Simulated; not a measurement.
# Computing U for Ni in SiNi

Linear response gives U from how a shell's filling answers a small shift of its potential. The runs below do this for SiNi.

Method: functionals named at each step; plane waves, collinear spin, no spin–orbit coupling.

## 1. The starting structure

The structure is orthorhombic, space group Pnma (No. 62). Conventional cell: a = 5.173 Å, b = 3.338 Å, c = 5.605 Å, α = 90.00°, β = 90.00°, γ = 90.00°. Nearest to Si lie 6 Ni at 2.28 to 2.40 Å. Nearest to Ni lie 6 Si at 2.28 to 2.40 Å. Farther neighbours are not listed.

## 2. Choosing the state

The response depends on the magnetic state, so a state is chosen first.

2 starts were run under PBE; the lowest per atom is taken, and its run is shown. Energies are taken at zero occupation width. All starts end non-magnetic.

File input.yaml:

```yaml
crystal:
  lattice:
    - [5.1731, 0.0, 0.0]
    - [0.0, 3.3381, 0.0]
    - [0.0, 0.0, 5.6049]
  atoms:
    - { symbol: Si, position: [0.32128, 0.75, 0.0825] }
    - { symbol: Si, position: [0.17872, 0.25, 0.5825] }
    - { symbol: Si, position: [0.82128, 0.75, 0.4175] }
    - { symbol: Si, position: [0.67872, 0.25, 0.9175] }
    - { symbol: Ni, position: [0.00779, 0.25, 0.18752], spin: 1.0 }
    - { symbol: Ni, position: [0.49221, 0.75, 0.68752], spin: 1.0 }
    - { symbol: Ni, position: [0.50779, 0.25, 0.31248], spin: 1.0 }
    - { symbol: Ni, position: [0.99221, 0.75, 0.81248], spin: 1.0 }
magnetization:
  spin_polarized: true
kpoints:
  mp_grid: { grid: [8, 12, 7] }
hamiltonian:
  xc: pbe
scf:
  occupations: { method: fermi_dirac, width: 0.09 }
output:
  eigenvalues: true
```

Command:

```bash
> dft run input.yaml --threads 4 --pin off --max-ram 9216MiB --backend cpu --events-out ev --progress --plain --runs-dir out
```

Numbers of over 12 decimals in the logs are rounded to 6 here.

Log:

```text
Engine: dft, aarch64-unknown-linux-gnu
Pseudopotentials: kind: paw
Pseudopotential: Si, paw, valence charge 4, recommended cutoff 420 eV (normal), Si.paw
Pseudopotential: Ni, paw, valence charge 18, recommended cutoff 420 eV (normal), Ni.paw
Functional definition: PBE
  parameter kappa = 0.804
  parameter beta = 0.066725
  exchange = pbe_x(kappa = kappa, mu = beta*pi^2/3)
  correlation = pbe_c(beta = beta)
Crystal: 8 atoms, lattice volume = 96.787 Å³
Basis set: ecut = 420 eV, 1905 PW (Γ)
Bands: 56, of which v1, the nominal top of the filled ones, is band 44 counted from 1 (43 counted from 0)
Symmetry: 8 space group operations
Space group: Pnma (ITA 62), of the structure as read, at distance tolerance 4.6e-5 Å
Magnetic group: BNS 62.441 (UNI 539), of the structure as read, at distance tolerance 4.6e-5 Å
k-points: 140 of 672
Non-local potential: Si, projectors of the file, l = 0: 2, l = 1: 2, l = 2: 2
Non-local potential: Ni, projectors of the file, l = 0: 3, l = 1: 2, l = 2: 3, l = 3: 1
PAW form: soft (Blöchl's): semilocal exchange-correlation on the pseudo side does not see the compensation charge
PAW one-centre angular grid: Si, 110 points (default); XC on 64 Gauss nodes
PAW one-centre angular grid: Ni, 590 points (default); XC on 64 Gauss nodes
Initial density: superposition of atomic densities (chi_scale 0.1, normalization cell)
Starting moments: Σ|m| = 4 μB on 4 of 8 sites
Initial wavefunctions: pseudopotential atomic-orbital guess
Functional: x = pbe(κ = 0.804, μ = 0.219515), c = pbe(β = 0.066725)
[...]
SCF converged after 12 iterations
Magnetization: -0.0000 μB (44.0000 up, 44.0000 down)
Absolute magnetization: 0.0000 μB (∫|ρ↑−ρ↓|, with the PAW one-centre terms)
Spin contamination: 0.0000 ħ² per cell (⟨S²⟩ above its minimum at these occupations)
Per-site moments (μB) at R_I (Å): [(2.228238876976702e-8, 0.939591), (2.2282389036368526e-8, 0.939591), (2.228238904333422e-8, 0.939591), (2.228238891837453e-8, 0.939591), (-2.2760926895849645e-7, 0.939591), (-2.2760926897932314e-7, 0.939591), (-2.2760926910511275e-7, 0.939591), (-2.2760926913108717e-7, 0.939591)]
Free energy (F): -25906.169485 eV
Harris-Foulkes:  -25906.169485 eV  (|F-HF|=4.99e-9)
Internal energy: -25906.107146 eV  (E = F + TS)
E sigma→0 (E₀):  -25906.138316 eV
Entropy (-TS):   -0.062339 eV (-7.792 meV/atom)
Fermi energy:    14.753264 eV
--- Per-component energies (eV) ---
  E_band       = -1302.616755
  E_kinetic    = 1310.671551
  E_local      = -17841.328256  (includes V_loc(G=0)·N_el)
  E_nonlocal   = 2636.168513
  E_hartree    = 7669.284323
  E_xc         = -569.554874
  E_vxc        = -637.463886  (∫ρ·V_xc dr)
  E_paw        = -8568.235115  (= ΣΔE_a)
  E_vpaw       = -2109.248184  (= ΣTr[D̂ρ^β])
  E_aug_tail   = 0.002251  (compensation charges beyond the density's cutoff)
  E_ewald      = -10543.115540
  E_smearing   = -0.062339  (= −TS)
  E_closure    = -0.000000  (closes the sum)
  Σ components = -25906.169485   (vs F -25906.169485, Δ=0.00e0)
--- Band table (eV; the first three rows and the last of 280) ---
  k-point 0 ↑: bands = [... 40 lower, 12.8622, 13.5579, 13.7260, 13.7500, 15.2819, 15.9584, 18.1091, 18.7635, ... 8 higher]
  k-point 1 ↑: bands = [... 40 lower, 13.0108, 13.4740, 13.7291, 14.0277, 15.4369, 16.2208, 17.7296, 18.8650, ... 8 higher]
  k-point 2 ↑: bands = [... 40 lower, 13.2238, 13.2325, 13.8181, 14.6431, 15.5542, 16.8684, 16.9967, 18.0672, ... 8 higher]
  k-point 139 ↓: bands = [... 40 lower, 12.8731, 12.8731, 12.8731, 12.8731, 17.0348, 17.0348, 17.0348, 17.0348, ... 8 higher]
```

The job ended after 29 s (4 threads of Arm Neoverse V2, shared host; peak memory 1.2 GiB).

| start | atoms | final state | energy (meV an atom) |
| --- | --- | --- | --- |
| parallel ++++ | 8 | non-magnetic | 0.0 |
| compensated +−+− | 8 | non-magnetic | 0.0 |

No atom keeps a moment above 0.05 μB.

Spin density of the compensated +−+− start:

## 3. PBE

A run without U, to see what the plain functional makes of this start.

File input.yaml:

```yaml
crystal:
  lattice:
    - [5.1731, 0.0, 0.0]
    - [0.0, 3.3381, 0.0]
    - [0.0, 0.0, 5.6049]
  atoms:
    - { symbol: Si, position: [0.32128, 0.75, 0.0825] }
    - { symbol: Si, position: [0.17872, 0.25, 0.5825] }
    - { symbol: Si, position: [0.82128, 0.75, 0.4175] }
    - { symbol: Si, position: [0.67872, 0.25, 0.9175] }
    - { symbol: Ni, position: [0.00779, 0.25, 0.18752] }
    - { symbol: Ni, position: [0.49221, 0.75, 0.68752] }
    - { symbol: Ni, position: [0.50779, 0.25, 0.31248] }
    - { symbol: Ni, position: [0.99221, 0.75, 0.81248] }
kpoints:
  mp_grid: { grid: [8, 12, 8] }
hamiltonian:
  xc: pbe
scf:
  occupations: { method: fermi_dirac, width: 0.1 }
output:
  eigenvalues: true
```

Log:

```text
[...]
Crystal: 8 atoms, lattice volume = 96.787 Å³
Basis set: ecut = 420 eV, 1905 PW (Γ)
Bands: 53, of which v1, the nominal top of the filled ones, is band 44 counted from 1 (43 counted from 0)
Symmetry: 8 space group operations
[...]
k-points: 175 of 768
[...]
SCF iter   1: F=—  HF=-25906.179552 eV  |F-HF|=—  |Δ(HF+E_count)|=         —  Δρ=3.12e-3  dr2=2.30e-3  ethr=1.77e-3  ⟨swp⟩=7.1  Hψ=36018  notcnv=0  defer=18
[...]
SCF iter   6: F=-25906.180046 eV  HF=-25906.180046 eV  |F-HF|=2.31e-8  |Δ(HF+E_count)|=   6.99e-7  Δρ=7.32e-6  dr2=3.94e-8  ethr=1.14e-10  ⟨swp⟩=5.4  Hψ=31256  notcnv=0
SCF 1 converged in 6 iterations: F = -25906.180046 eV  dr2 = 3.94e-8
[...]
SCF converged after 6 iterations
Free energy (F): -25906.180046 eV
[...]
Internal energy: -25906.108187 eV  (E = F + TS)
E sigma→0 (E₀):  -25906.144117 eV
Entropy (-TS):   -0.071860 eV (-8.982 meV/atom)
Fermi energy:    14.746413 eV
[...]
--- Band table (eV; the first three rows and the last of 175) ---
  k-point 0: bands = [... 40 lower, 12.8625, 13.5592, 13.7259, 13.7510, 15.2821, 15.9593, 18.1093, 18.7633, ... 5 higher]
  k-point 1: bands = [... 40 lower, 12.9807, 13.4975, 13.7296, 13.9652, 15.4044, 16.1629, 17.8058, 18.9383, ... 5 higher]
  k-point 2: bands = [... 40 lower, 13.1897, 13.2907, 13.7827, 14.4744, 15.5852, 16.6838, 17.1937, 18.1780, ... 5 higher]
  k-point 174: bands = [... 40 lower, 12.8695, 12.8695, 12.8695, 12.8695, 17.2691, 17.2691, 17.2691, 17.2691, ... 5 higher]
```

Run time: 8.4 s. Hardware: 4 threads; peak memory 0.85 GiB; 33 s of CPU time.

Read from the output:

| Quantity | Value |
| --- | --- |
| magnetization | 0 μB |
| final state | non-magnetic |

## 4. PBE, one cell

The cheapest recipe shifts the site in the one cell.

input.yaml: that of step 3 with these lines changed.

```diff
@@ -15,5 +15,6 @@
 kpoints:
-  mp_grid: { grid: [8, 12, 8] }
+  mp_grid: { grid: [6, 8, 5] }
 hamiltonian:
   xc: pbe
+  hubbard: { sites: [{ species: Ni, l: d, u_eff: linear-response }] }
 scf:
```

Log:

```text
Si: projections on atomic orbitals take those of the free atom [Ne] 3s2 3p2, of charge +0.00 (hamiltonian.pseudopotentials.projection_atoms); the dataset's partial waves leave at most 6.1e-8 of an orbital's norm unspanned inside its sphere
Ni: projections on atomic orbitals take those of the free atom [Ne] 3s2 3p6 3d8 4s2, of charge +0.00 (hamiltonian.pseudopotentials.projection_atoms); the dataset's partial waves leave at most 1.6e-6 of an orbital's norm unspanned inside its sphere
[...]
davidson cushion auto → off  (block headroom 9 ≥ Hubbard manifold empty extent 4; pin scf.eigensolver.cushion to override)
LR-U cycle 1: input U_eff = [0.000, 0.000, 0.000, 0.000] eV
Crystal: 8 atoms, lattice volume = 96.787 Å³
Basis set: ecut = 420 eV, 1905 PW (Γ)
Bands: 53, of which v1, the nominal top of the filled ones, is band 44 counted from 1 (43 counted from 0)
Symmetry: 8 space group operations
[...]
k-points: 60 of 240
[...]
iter 1 solved again at ethr=1.08e-2 eV; its pass at ethr=1.00e-1 eV (dr2=9.47e0 eV) is discarded
[...]
SCF iter   4: F=—  HF=-25906.188819 eV  |F-HF|=—  |Δ(HF+E_count)|=   3.17e-1  Δρ=1.02e-2  dr2=8.52e-2  ethr=1.07e-4  ⟨swp⟩=4.0  Hψ=13563  notcnv=0  defer=15
eigensolver tolerance schedule: the retry pair's looser diagonalisation over-reported the residual by 0.10 of it (diagonalisation noise at 0.11 of the residual, at the tolerance the schedule requests for it); recorded, not acted on — ethr = c·dr2/N_el stays at c = 1.0e-1
SCF iter   5: F=—  HF=-25906.168181 eV  |F-HF|=—  |Δ(HF+E_count)|=   2.06e-2  Δρ=2.92e-3  dr2=5.71e-3  ethr=9.68e-5  ⟨swp⟩=3.1  Hψ=7121  notcnv=0  defer=3
[...]
SCF iter  13: F=-25906.167898 eV  HF=-25906.167898 eV  |F-HF|=0.00e0  |Δ(HF+E_count)|=  1.46e-11  Δρ=6.78e-8  dr2=2.82e-12  ethr=2.00e-12 (applied; sched 1.00e-12)  ⟨swp⟩=2.0  Hψ=5905  notcnv=0
SCF 1 converged in 13 iterations: F = -25906.167898 eV  dr2 = 2.82e-12
[...]
Symmetry: 2 space group operations
k-points: 80 of 240 (time reversal used)
[...]
eigensolver tolerance schedule calibrated: the retry pair's looser diagonalisation under-reported the residual by θ = 0.25 (0.14/decade); ethr = c·dr2/N_el runs at the constant in force after the calibration composes with the one it found (an armed cap, an earlier calibration), c = 4.8e-2
[...]
SCF 2 converged in 16 iterations: F = -25906.057004 eV  dr2 = 5.69e-12
LR-U cycle 1: largest |computed − input| of the U and V asked for = 9.4590 eV
LR-U result after 1 cycle(s), on one cell, whose images are shifted too, at d_alpha = 0.0125 eV:
  orbit [4, 5, 6, 7]: n₀ = 8.8721, χ₀ = -0.3896 eV⁻¹, χ = -0.0829 eV⁻¹, U = 9.459 eV (written back: yes)
Signs of the perturbation — each orbit's converged response is one sign's alone; on orbit [4, 5, 6, 7], the minus sign is not solved: the plus sign's trace and free energy read its response alike
[...]
SCF 3 converged in 10 iterations: F = -25889.565196 eV  dr2 = 3.15e-9
[...]
SCF converged after 10 iterations
Free energy (F): -25889.565196 eV
[...]
Internal energy: -25889.496260 eV  (E = F + TS)
E sigma→0 (E₀):  -25889.530728 eV
Entropy (-TS):   -0.068935 eV (-8.617 meV/atom)
Fermi energy:    14.066493 eV
[...]
--- Band table (eV; the first three rows and the last of 60) ---
  k-point 0: bands = [... 40 lower, 11.9958, 12.0546, 12.8615, 13.5186, 14.7418, 15.3522, 17.7143, 18.6556, ... 5 higher]
  k-point 1: bands = [... 40 lower, 12.0632, 12.0900, 12.4123, 13.9256, 15.1509, 15.9689, 17.1435, 18.2432, ... 5 higher]
  k-point 2: bands = [... 40 lower, 11.9580, 12.0773, 12.8456, 14.5954, 14.8679, 16.0252, 17.1492, 17.9091, ... 5 higher]
  k-point 59: bands = [... 40 lower, 11.1293, 11.1293, 11.1293, 11.1293, 16.5739, 16.5739, 16.5739, 16.5739, ... 5 higher]
Occupation matrices written to <dir>
```

Elapsed: 32 s, on 4 threads; peak memory 0.97 GiB.

Bare and screened response, and U:

| site | electrons | χ₀ (1/eV) | χ (1/eV) | U (eV) |
| --- | --- | --- | --- | --- |
| Ni5 and 3 alike | 8.872 | -0.3896 | -0.08293 | 9.46 |

For Ni5 the on-site elements alone give 1/χ₀ − 1/χ = 9.49 eV, the inverses of the full matrices 9.38 eV, and the program reports 9.46 eV, after an interpolation towards a dense mesh that it makes on unshifted meshes and on single cells of several shells. The state, moments and gap printed next belong to the closing SCF at this U.

Numbers from this step:

- magnetization: 0 μB
- final state: non-magnetic

U on Ni is 9.46 eV. All images of the site are shifted together here, so the value is not converged.

## 5. PBE, q-mesh 1×2×1

A mesh of wavevectors stands for a supercell in which the shifted site is farther from its images.

input.yaml: that of step 4 with these lines changed.

```diff
@@ -18,3 +18,5 @@
   xc: pbe
-  hubbard: { sites: [{ species: Ni, l: d, u_eff: linear-response }] }
+  hubbard:
+    sites: [{ species: Ni, l: d, u_eff: linear-response }]
+    lr: { qmesh: [1, 2, 1] }
 scf:
```

Log:

```text
[...]
LR-U cycle 1: input U_eff = [0.000, 0.000, 0.000, 0.000] eV
Crystal: 8 atoms, lattice volume = 96.787 Å³
Basis set: ecut = 420 eV, 1905 PW (Γ)
Bands: 53, of which v1, the nominal top of the filled ones, is band 44 counted from 1 (43 counted from 0)
Symmetry: 8 space group operations
[...]
k-points: 60 of 240
[...]
SCF iter  13: F=-25906.167898 eV  HF=-25906.167898 eV  |F-HF|=0.00e0  |Δ(HF+E_count)|=  1.46e-11  Δρ=6.78e-8  dr2=2.82e-12  ethr=2.00e-12 (applied; sched 1.00e-12)  ⟨swp⟩=2.0  Hψ=5905  notcnv=0
SCF 1 converged in 13 iterations: F = -25906.167898 eV  dr2 = 2.82e-12
[...]
LR-U reference ψ shed before the perturbed-orbit SCFs — 0.09 GiB of wavefunction and exchange-operator storage released
NSCF: frozen V_eff on 60 k-points
[...]
DFPT response loops at q = (0, 0, 0) (fractional): preconditioner auto → Kerker (q_TF=auto, 2.685 Å⁻¹) (partly filled bands, converged f_vac=0.000); β = 1.00, the filter's whole step (`scf.mixing.beta` (0.50) is not read by the response loops under this deck's `scf.mixing.preconditioner`; to damp them name `kerker` or `kerker_dos`, under which they read `scf.mixing.beta`, and type it under 1.00, their step now; both keys bind the ground state too); Broyden in place of MSR1
[...]
LR-U cycle 1: largest |computed − input| of the U and V asked for = 9.5101 eV
LR-U result after 1 cycle(s), on the 1×2×1 q mesh at shift [0, 0, 0]:
[...]
q = [0.0000, 0.0000, 0.0000], weight 0.5000: sites [4] shifted on 80 pairs of k-points with 53 bands, 9 passes, the loops' stops and last bands leave some 3.1e-5 eV⁻¹ in χ
[...]
SCF 2 converged in 10 iterations: F = -25889.486039 eV  dr2 = 3.15e-9
[...]
SCF converged after 10 iterations
Free energy (F): -25889.486039 eV
[...]
Internal energy: -25889.417133 eV  (E = F + TS)
E sigma→0 (E₀):  -25889.451586 eV
Entropy (-TS):   -0.068906 eV (-8.613 meV/atom)
Fermi energy:    14.063271 eV
[...]
--- Band table (eV; the first three rows and the last of 60) ---
  k-point 0: bands = [... 40 lower, 11.9935, 12.0457, 12.8581, 13.5176, 14.7393, 15.3487, 17.7120, 18.6549, ... 5 higher]
  k-point 1: bands = [... 40 lower, 12.0585, 12.0813, 12.4073, 13.9241, 15.1492, 15.9662, 17.1416, 18.2419, ... 5 higher]
  k-point 2: bands = [... 40 lower, 11.9521, 12.0708, 12.8405, 14.5935, 14.8660, 16.0233, 17.1471, 17.9075, ... 5 higher]
  k-point 59: bands = [... 40 lower, 11.1209, 11.1209, 11.1209, 11.1209, 16.5722, 16.5722, 16.5722, 16.5722, ... 5 higher]
Occupation matrices written to <dir>
```

Run time: 72 s. Hardware: 4 threads; peak memory 1.2 GiB; 4.7 min of CPU time.

Bare and screened response, and U:

| site | electrons | χ₀ (1/eV) | χ (1/eV) | U (eV) |
| --- | --- | --- | --- | --- |
| Ni5 and 3 alike | 8.872 | -0.4173 | -0.08380 | 9.51 |

For Ni5 the on-site elements alone give 1/χ₀ − 1/χ = 9.54 eV, the inverses of the full matrices 9.47 eV, and the program reports 9.51 eV, after an interpolation towards a dense mesh that it makes on unshifted meshes and on single cells of several shells. The state, moments and gap printed next belong to the closing SCF at this U.

This step gave:

```yaml
magnetization: 0 μB
final_state: non-magnetic
```

U on Ni is 9.51 eV here against 9.46 eV (+0.5 %) in the run that differs in the way the response is sampled alone (PBE, one cell), at 2.3 times its CPU time.

## 6. PBE, one cell, self-consistent

This input is changed on purpose, to see how the response run answers a poor choice.

input.yaml: that of step 5 with these lines changed.

```diff
@@ -15,3 +15,3 @@
 kpoints:
-  mp_grid: { grid: [6, 8, 5] }
+  mp_grid: { grid: [8, 12, 7] }
 hamiltonian:
@@ -19,6 +19,7 @@
   hubbard:
-    sites: [{ species: Ni, l: d, u_eff: linear-response }]
-    lr: { qmesh: [1, 2, 1] }
+    sites: [{ species: Ni, l: d, u_eff: self-consistent }]
+    lr: { max_cycles: 2, mixing: 1.0 }
 scf:
   occupations: { method: fermi_dirac, width: 0.1 }
+  max_iter: 100
 output:
```

Log:

```text
Si: projections on atomic orbitals take those of the free atom [Ne] 3s2 3p2, of charge +0.00 (hamiltonian.pseudopotentials.projection_atoms); the dataset's partial waves leave at most 6.1e-8 of an orbital's norm unspanned inside its sphere
Ni: projections on atomic orbitals take those of the free atom [Ne] 3s2 3p6 3d8 4s2, of charge +0.00 (hamiltonian.pseudopotentials.projection_atoms); the dataset's partial waves leave at most 1.6e-6 of an orbital's norm unspanned inside its sphere
[...]
E_closure    = -0.114205  (closes the sum)
  Σ components = -25889.676994   (vs F -25889.676994, Δ=0.00e0)
  E_U(N_0), held occupations = 14.673427866 eV
End of that report.
Error: did not converge after 2 iterations: delta_u = 1.72e0 (threshold 1.00e-2); raise `hamiltonian.hubbard.lr.max_cycles` if the trajectory of U, or of V, is still contracting at the cap, lower `hamiltonian.hubbard.lr.mixing` if it oscillates, or tighten the series' stop (on a deck `hamiltonian.hubbard.lr.dr2_threshold`, and on a hybrid `hamiltonian.hubbard.lr.occupation_tol` too) if it scatters with no trend
[key lines of the parts left out:]
Free energy (F): -25889.676994 eV
Fermi energy:    14.105313 eV
```

The job ended after 3.6 min (4 threads; peak memory 1.7 GiB).

No converged result was reached; the numbers in the log don't describe the system.

The program's message: “Error: did not converge after 2 iterations: delta_u = 1.72e0 (threshold 1.00e-2); raise `hamiltonian.hubbard.lr.max_cycles` if the trajectory of U, or of V, is still contracting at the cap, lower `ham …”

The fault put into the input: too few cycles.

## 7. PBE, shifted q-mesh 1×2×1

A mesh of wavevectors stands for a supercell in which the shifted site is farther from its images; shifted off q = 0, it leaves out the wavevector at which all images move together.

input.yaml, the sections that differ from step 6:

```yaml
kpoints:
  mp_grid: { grid: [6, 8, 6] }
hamiltonian:
  xc: pbe
  hubbard:
    sites: [{ species: Ni, l: d, u_eff: linear-response }]
    lr: { qmesh: [1, 2, 1], qmesh_shift: [0.5, 0.5, 0.5] }
scf:
  occupations: { method: fermi_dirac, width: 0.1 }
# crystal, output: as in step 6
```

Log:

```text
[...]
LR-U cycle 1: input U_eff = [0.000, 0.000, 0.000, 0.000] eV
Crystal: 8 atoms, lattice volume = 96.787 Å³
Basis set: ecut = 420 eV, 1905 PW (Γ)
Bands: 53, of which v1, the nominal top of the filled ones, is band 44 counted from 1 (43 counted from 0)
Symmetry: 8 space group operations
[...]
k-points: 80 of 288
[...]
k-point 0: bands = [... 40 lower, 11.9881, 12.0215, 12.8496, 13.5157, 14.7323, 15.3410, 17.7087, 18.6528, ... 5 higher]
  k-point 1: bands = [... 40 lower, 12.0353, 12.0478, 12.5092, 13.8047, 15.0529, 15.7922, 17.2924, 18.4696, ... 5 higher]
  k-point 2: bands = [... 40 lower, 11.8373, 12.0624, 12.4024, 14.5122, 15.0386, 16.4128, 16.7375, 17.8183, ... 5 higher]
  k-point 79: bands = [... 40 lower, 11.0218, 11.0218, 11.0218, 11.0218, 16.9863, 16.9863, 16.9863, 16.9863, ... 5 higher]
Occupation matrices written to <dir>
[key lines of the parts left out:]
SCF converged after 10 iterations
Free energy (F): -25889.323439 eV
Fermi energy:    14.048612 eV
```

Run time: 80 s. Hardware: 4 threads; peak memory 1.9 GiB; 5.2 min of CPU time.

The response of each shell:

| site | electrons | χ₀ (1/eV) | χ (1/eV) | U (eV) |
| --- | --- | --- | --- | --- |
| Ni5 and 3 alike | 8.872 | -0.4378 | -0.08399 | 9.62 |

For Ni5 the on-site elements alone give 1/χ₀ − 1/χ = 9.62 eV, the inverses of the full matrices 9.62 eV, and the program reports 9.62 eV. The state, moments and gap printed next belong to the closing SCF at this U.

Read from the output:

```
magnetization : 0 μB
final state   : non-magnetic
```

U on Ni is 9.62 eV here against 9.51 eV (+1 %) in the run that differs in the way the response is sampled and in its k-mesh (PBE, q-mesh 1×2×1), at 1.1 times its CPU time. Only one of the two values carries the program's interpolation, which is part of the difference.

(Continued in part 2 of 2.)

[Logs and program files are shortened in this print: banners, set-up blocks, solver, clock and traceback lines can be left out without a mark of their own.]

[Logs are printed without paths, hosts, clocks, repeated set-up lines and the standing remarks that a program may print on its own settings, such as how far it seeks lower states.]

[Hosts, paths, dates, database ids (printed as entryN), source tags and the programs' standing remarks are cut or masked in the printed files.]

[Where a cell is said to come from a database of computed structures, the database is the Materials Project.]
